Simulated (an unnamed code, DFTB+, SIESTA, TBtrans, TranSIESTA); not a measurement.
## Green-function transport: disilanedithiolate between two Au chains

Which level of theory is enough for the transmission of disilanedithiolate between two Au chains? The current runs along the third cell vector; the first and last atoms are layers of the leads.

Main program and level: SIESTA 5.4.2, TranSIESTA 5.4.2, TBtrans 5.4.2, the unnamed code and DFTB+ 25.1; PBE, numerical atomic orbitals (DZP), PseudoDojo norm-conserving files converted to PSML; other levels are named step by step, in the first sound run; inputs show where later runs differ.

### 1. The structure

The cell holds 18 atoms: 10 Au, 2 S, 4 H and 2 Si. Its edges and angles: a = 12.690 Å, b = 10.730 Å, c = 32.314 Å, α = 90.0°, β = 90.0°, γ = 90.0°. Regions: left electrode layer, 3 atoms (3 Au); scattering region, 12 atoms (4 Au, 2 S, 4 H and 2 Si); right electrode layer, 3 atoms (3 Au). Vacuum lies along a and b. The structure's axis is c.

As a file:

```xyz
18
Lattice="12.6901 0.0000 0.0000 0.0000 10.7305 0.0000 0.0000 0.0000 32.3138" Properties=species:S:1:pos:R:3
Au    6.3451    5.3652    1.3000
Au    6.3451    5.3652    3.9000
Au    6.3451    5.3652    6.5000
Au    6.3451    5.3652    9.1000
Au    6.3451    5.3652   11.7000
S     7.6680    5.4976   13.6377
H     6.2020    7.4805   15.2654
Si    6.8095    6.1434   15.4983
H     5.7111    5.1955   15.8271
H     9.4401    7.1942   16.9081
Si    8.3692    6.2035   17.1969
H     8.9936    4.8674   17.3898
S     7.4629    6.7428   19.0727
Au    6.3451    5.3652   20.6138
Au    6.3451    5.3652   23.2138
Au    6.3451    5.3652   25.8138
Au    6.3451    5.3652   28.4138
Au    6.3451    5.3652   31.0138
```

### 2. The electrode

First the electrode alone: a periodic run of one principal layer, saved for the self-energies. Its Fermi level is the reference for all that follows.

File ELEC.fdf:

```
SystemLabel ELEC
NumberOfAtoms 3
NumberOfSpecies 4
%block ChemicalSpeciesLabel
  1 79 Au
  2 16 S
  3 1 H
  4 14 Si
%endblock ChemicalSpeciesLabel
LatticeConstant 1.0 Ang
%block LatticeVectors
  12.690133 0.000000 0.000000
  0.000000 10.730470 0.000000
  0.000000 0.000000 7.800000
%endblock LatticeVectors
AtomicCoordinatesFormat Ang
%block AtomicCoordinatesAndAtomicSpecies
  6.345067 5.365235 1.300000 1
  6.345067 5.365235 3.900000 1
  6.345067 5.365235 6.500000 1
%endblock AtomicCoordinatesAndAtomicSpecies
XC.Functional GGA
XC.Authors PBE
PAO.BasisSize DZP
PAO.EnergyShift 0.01 Ry
PAO.SplitNorm 0.15
Mesh.Cutoff 300 Ry
ElectronicTemperature 300 K
Spin non-polarized
MaxSCFIterations 200
SCF.MustConverge true
SCF.DM.Tolerance 0.0001
SCF.H.Tolerance 0.001 eV
SCF.Mixer.Method Pulay
SCF.Mixer.Weight 0.1
SCF.Mixer.History 10
WriteMullikenPop 1
%block kgrid.MonkhorstPack
  1 0 0 0.0
  0 1 0 0.0
  0 0 40 0.0
%endblock kgrid.MonkhorstPack
Diag.ParallelOverK true
TS.HS.Save true
```

Started as:

```
OMP_NUM_THREADS=1 siesta ELEC.fdf > dzp.lead.out
```

Log:

```text
[set-up: chosen lines alone; mixer, timer, moment and ruler lines and repeats of a warning are left out throughout]
                           *  WELCOME TO SIESTA  *
reinit: Reading from file ELEC.fdf
reinit: System Label: ELEC
Semicore shell(s) with  8 electrons included in the valence for Au
%block PAO.Basis                 # Define Basis set
# WARNING: This information might be incomplete!
Au                    5                    # Species label, number of l-shells
 n=5   0   1                         # n, l, Nzeta
   2.437
   1.000
 n=6   0   2                         # n, l, Nzeta
   6.130      4.444
   1.000      1.000
 n=5   1   1                         # n, l, Nzeta
   2.867
   1.000
 n=6   1   1                         # n, l, Nzeta
   6.130
   1.000
 n=5   2   2                         # n, l, Nzeta
   4.668      3.122
   1.000      1.000
S                     2                    # Species label, number of l-shells
 n=3   0   2                         # n, l, Nzeta
   4.449      3.085
   1.000      1.000
 n=3   1   2 P   1                   # n, l, Nzeta, Polarization, NzetaPol
   5.501      3.851
   1.000      1.000
H                     1                    # Species label, number of l-shells
 n=1   0   2 P   1                   # n, l, Nzeta, Polarization, NzetaPol
   5.233      3.529
   1.000      1.000
Si                    2                    # Species label, number of l-shells
 n=3   0   2                         # n, l, Nzeta
   5.392      3.847
   1.000      1.000
 n=3   1   2 P   1                   # n, l, Nzeta, Polarization, NzetaPol
   6.844      4.952
   1.000      1.000
%endblock PAO.Basis
siesta: System type = chain
initatomlists: Number of atoms, orbitals, and projectors:      3    57    75
redata: Spin configuration                          = none
redata: Mesh Cutoff                                 =   300.0000 Ry
redata: Max. number of SCF Iter                     =      200
Total number of electrons:    57.000000
siesta: k-grid: Number of k-points = 21
Attempting to read DM from file... Failed...
InitMesh: MESH = 144 x 120 x 90 = 1555200
InitMesh: Mesh cutoff (required, used) =   300.000   345.642 Ry
[...]
iscf     Eharris(eV)        E_KS(eV)     FreeEng(eV)     dDmax    Ef(eV) dHmax(eV)
   scf:    1   -12036.651585   -12069.792700   -12069.800208  2.848413 -1.172482 18.874641
   scf:    2   -12085.590615   -12078.173460   -12078.184895  0.502006 -2.393355 13.369613
   scf:    3   -12088.145043   -12086.632825   -12086.641428  1.531355 -5.423762  0.914950
   scf:    4   -12086.679291   -12086.686313   -12086.702181  0.134713 -5.190518  0.361261
   scf:    5   -12086.692715   -12086.690743   -12086.706120  0.034663 -5.307247  0.045989
   scf:    6   -12086.690694   -12086.690719   -12086.706119  0.000460 -5.310412  0.051912
   scf:    7   -12086.690299   -12086.690595   -12086.706286  0.008835 -5.299534  0.012959
   scf:    8   -12086.690684   -12086.690641   -12086.706295  0.001366 -5.302241  0.002589
mix: Pulay -- inversion failed, > SVD [rank/size] 4 / 7
   scf:    9   -12086.690645   -12086.690643   -12086.706295  0.000066 -5.302358  0.002053
   scf:   10   -12086.690645   -12086.690644   -12086.706295  0.000036 -5.302419  0.001786
   scf:   11   -12086.690646   -12086.690645   -12086.706295  0.000032 -5.302473  0.001548
   scf:   12   -12086.690652   -12086.690648   -12086.706295  0.000099 -5.302609  0.000812
SCF Convergence by DM+H criterion
max |DM_out - DM_in|         :     0.0000993232
max |H_out - H_in|      (eV) :     0.0008119189
SCF cycle converged after 12 iterations
[...]
siesta: E_KS(eV) =           -12086.6906
[...]
Max    0.000001    constrained
[...]
siesta: Final energy (eV):
siesta:  Band Struct. =   -1940.229627
siesta:       Kinetic =    3495.386024
siesta:       Hartree =   10110.406801
siesta:         Edftu =       0.000000
siesta:       Eso     =       0.000000
siesta:    Ext. field =       0.000000
siesta:         Exch. =   -2005.522996
siesta:         Corr. =    -120.419959
siesta:     Bulk bias =       0.000000
siesta:   Exch.-corr. =   -2125.942955
siesta:  Ion-electron =  -24131.669837
siesta:       Ion-ion =     565.129320
siesta:       Ekinion =       0.000000
siesta: D3 dispersion =       0.000000
siesta:         Total =  -12086.690648
siesta:         Fermi =      -5.302609
[...]
WARNING: BASIS_ENTHALPY and BASIS_HARRIS_ENTHALPY files are deprecated. They will be removed in future releases.
[...]
Mulliken Atomic Populations:
Atom #   charge [q] valence [e]  Species
     1    -0.000000   19.000000  Au
     2     0.000000   19.000000  Au
     3     0.000000   19.000000  Au
--------------------
 Total    -0.000000
[...]
InitMesh               1       0.025       0.025     0.14
[...]
Job completed
Job completed
```

It took 18 s on 1 MPI rank of Intel Xeon 6975P-C (Granite Rapids), shared host; peak memory 0.37 GiB.

This step gave:

| Item | Value |
| --- | --- |
| free energy | -12086.7063 eV |
| Fermi energy | -5.303 eV |
| orbitals | 57 |
| largest coupling past the next principal layer | 0 eV |

SIESTA lists orbital radii in bohr. The longest on the lead's atoms, 6.13 bohr, is 3.24 Å, so two such orbitals overlap up to 6.49 Å; the nearest atoms of layers two apart are 10.40 Å apart. The projectors of the pseudopotentials let the Hamiltonian reach a little farther than the overlap.

A principal layer may touch only the next one. The stored Hamiltonian has no element past the next layer.

[end of part 1 of 5]

[Logs are printed without paths, hosts, clocks, repeated set-up lines and the standing remarks that a program may print on its own settings, such as how far it seeks lower states.]

[Hosts, paths, dates, database ids (printed as entryN), source tags and the programs' standing remarks are cut or masked in the printed files.]

[The hand estimate by Mott's formula is printed only where it lies within 25 % of the full integral.]
